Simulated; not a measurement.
# CsPbBr3 (model cell, started as cubic perovskite with Pb in the octahedra), mode at Γ of 12.4i cm⁻¹, pattern of space group no. 15: energy from the parent against largest atomic shift, fitted and tested on a withheld row

System: CsPbBr3 (model cell, started as cubic perovskite with Pb in the octahedra), mode at Γ of 12.4i cm⁻¹, pattern of space group no. 15, 2 Cs, 2 Pb and 6 Br in the cell. Cell as run: a = 8.459, b = 8.459, c = 8.459 Å, angles 121.0, 121.0, 88.2°, 10 atoms. From the study “CsPbBr3 in I4/mcm, a phase reached by a soft mode: a soft mode frozen in”.

Method: DFT PBE, scalar-relativistic, plane waves, PAW; PAW set soft_1. Settings shared by all rows: cutoff 420 eV, 6×6×6 k-mesh. How so shallow a well moves with the k mesh was not tested. Of the 2 patterns followed to their end from this parent, this one ends 0.111 meV/atom above the lowest, C2/m. Another end point lies within 1 meV/atom; how such a difference moves with mesh and cutoff was not tested. Each path keeps the symmetry of its pattern, so a lower phase may lie along a pattern not tried. An optical mode within 15 cm⁻¹ of zero is at the mercy of small errors in the force constants, and even its sign is uncertain. Spin-orbit coupling is left out, which can matter for the heavy elements here. The starting cell was built on a prototype and not taken from a measurement, so the phase need not exist.

The table, with one value held back:

| largest atomic shift (Å) | energy from the parent (meV/atom) |
| --- | --- |
| 0 | 0.000 |
| 0.04 | -0.014 |
| 0.08 | ? |
| 0.14 | -0.114 |
| 0.22 | -0.031 |
| 0.32 | 0.986 |
| 0.45 | 6.203 |

Q: Choose a law, fit it, and give the withheld energy from the parent (largest atomic shift = 0.08 Å).

**Law.** Measured from the parent, where it is zero, the energy is expanded in even powers of the amplitude, as for a mode whose two signs are alike. In symbols, E = c2 u² + c4 u⁴ + c6 u⁶, with energy from the parent in meV/atom.

**Fit.** Least squares on 5 rows gives c2 = -9.21358, c4 = 170.955 and c6 = 127.473.

| largest atomic shift (Å) | computed | fit | computed − fit |
| --- | --- | --- | --- |
| 0.04 | -0.014 | -0.0143 | 0.0003 |
| 0.14 | -0.114 | -0.1140 | 0.0000 |
| 0.22 | -0.031 | -0.0310 | 0.0000 |
| 0.32 | 0.986 | 0.9860 | 0.0000 |
| 0.45 | 6.203 | 6.2030 | 0.0000 |

The quadratic term is negative, so the parent is unstable along this mode; the fit's minimum lies at u = 0.162 Å, 0.122 meV/atom down.

**Prediction.** At largest atomic shift = 0.08 Å the law predicts -0.0519 meV/atom. The computed value is -0.052 meV/atom, within one unit of its last digit of the prediction. The row lies between fitted rows, so this is an interpolation. The miss is of the size of the rounding of the printed values.

Measured cost of this study's runs, whether or not they are used above (PBE, CsPbBr3, cutoff 420 eV), all on 8 threads of Arm Neoverse V1, shared host:

| run | atoms | k-mesh | q-mesh | runs | wall time |
| --- | --- | --- | --- | --- | --- |
| SCF | 5 | 4×4×4 | – | 1 | 0.78 s |
| cell relaxation | 5 | 6×6×6 | – | 2 | 2.7 to 5.3 s each |
| DFPT phonons | 5 | 6×6×6 | – | 1 | 59 s |
| cell relaxation | 5 | 8×8×8 | – | 1 | 4.2 s |
| DFPT phonons | 5 | 8×8×8 | – | 1 | 1.9 min |
| DFPT phonons | 5 | 8×8×8 | 2×2×2 | 1 | 4 min |
| SCF | 10 | 6×6×6 | – | 31 | 4.3 to 15 s each |
| cell relaxation | 10 | 6×6×6 | – | 6 | 14 to 67 s each |
| DFPT phonons | 10 | 6×6×6 | – | 2 | 8.3 to 9.7 min each |
| SCF | 10 | 6×4×4 | – | 8 | 5.9 to 6.6 s each |
| cell relaxation | 10 | 6×4×4 | – | 1 | 33 s |
| cell relaxation | 10 | 4×4×6 | – | 1 | 13 s |

[Hosts, paths, dates, database ids (printed as entryN), source tags and the programs' standing remarks are cut or masked in the printed files.]
